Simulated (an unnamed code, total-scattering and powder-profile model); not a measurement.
**Li₂ScBr₄: what the settings do to G(r)**

Space group I4/mmm (no. 139), a = 5.4642 Å, c = 11.4140 Å.

```csv
site,atom,x,y,z
4c,Br,0,1/2,0
4e,Br,0,0,0.2421
2a,Sc,0,0,0
4d,Li,0,1/2,1/4
```

A made-up structure: cell and coordinates come from a PBE relaxation of a made-up starting structure.

G(r) = 4πr[ρ(r) − ρ₀] is calculated in real space: each pair gives a Gaussian of variance (Ui + Uj)(1 − δ₂/r² + Qbroad²r²) and weight bi bj/⟨b⟩², damped by exp(−(Qdamp r)²/2) and cut at Qmax. Base settings: X-ray weights (bi = Z), Uiso Br 0.0083, Sc 0.0107, Li 0.0162 Å², Qmax 27 Å⁻¹, Qdamp 0.02 Å⁻¹, Qbroad 0.02 Å⁻¹, δ₂ 2 Å², r up to 20.0 Å.

Maxima of clear prominence from the shortest distance on (24 at most), r in Å (G in Å⁻²): 2.74 (1.9), 3.91 (8.9), 4.84 (-0.2), 5.48 (0.7), 6.15 (1.1), 6.79 (8.4), 7.82 (0.4), 8.66 (3.4), 9.62 (-1.7), 10.33 (9.0), 11.62 (3.5), 12.18 (1.0), 12.97 (1.1), 13.99 (6.0), 15.00 (4.0), 16.15 (2.4), 16.86 (3.4), 17.42 (0.5), 18.13 (1.8), 18.60 (-0.2), 19.32 (1.5).

Change: Uiso to Br 0.0166, Sc 0.0214, Li 0.0324.

Maxima: 2.74 (1.0), 3.92 (6.3), 4.84 (-0.9), 5.49 (-0.1), 6.78 (5.7), 8.66 (2.1), 10.34 (6.2), 11.64 (2.3), 12.91 (0.1), 14.02 (4.4), 14.99 (1.8), 16.16 (1.4), 16.85 (2.1), 18.10 (0.9). Against the base, the maximum nearest 2.74 Å goes from 1.9 to 1.0 Å⁻² (shells may merge or split there), the r.m.s. of G beyond 14.0 Å goes from 2.13 to 1.60 and the largest change of G is -2.7 Å⁻², at 10.3 Å. Widths go as √(Ui + Uj), so peaks sink and close shells merge.

Change: Uiso to Br 0.0332, Sc 0.0428, Li 0.0648.

Maxima: 2.73 (0.3), 3.91 (4.1), 6.76 (3.6), 8.67 (1.4), 10.34 (3.8), 11.71 (1.4), 14.03 (2.9), 14.97 (0.2), 16.84 (1.2), 18.04 (0.4). Against the base, the maximum nearest 2.74 Å goes from 1.9 to 0.3 Å⁻² (shells may merge or split there), the r.m.s. of G beyond 14.0 Å goes from 2.13 to 1.19 and the largest change of G is -5.1 Å⁻², at 10.3 Å. Widths go as √(Ui + Uj), so peaks sink and close shells merge.

Measured cost of a run of the study that this comes from (unnamed code, cell relaxation, PBE, Li2ScBr4, 7 atoms, k-mesh 7×7×7, cutoff 420 eV): 8.5 s on 4 threads of Intel Xeon 6975P-C (Granite Rapids), shared host.

[Logs are printed without paths, hosts, clocks, repeated set-up lines and the standing remarks that a program may print on its own settings, such as how far it seeks lower states.]

[A formula made up here can match a known compound.]
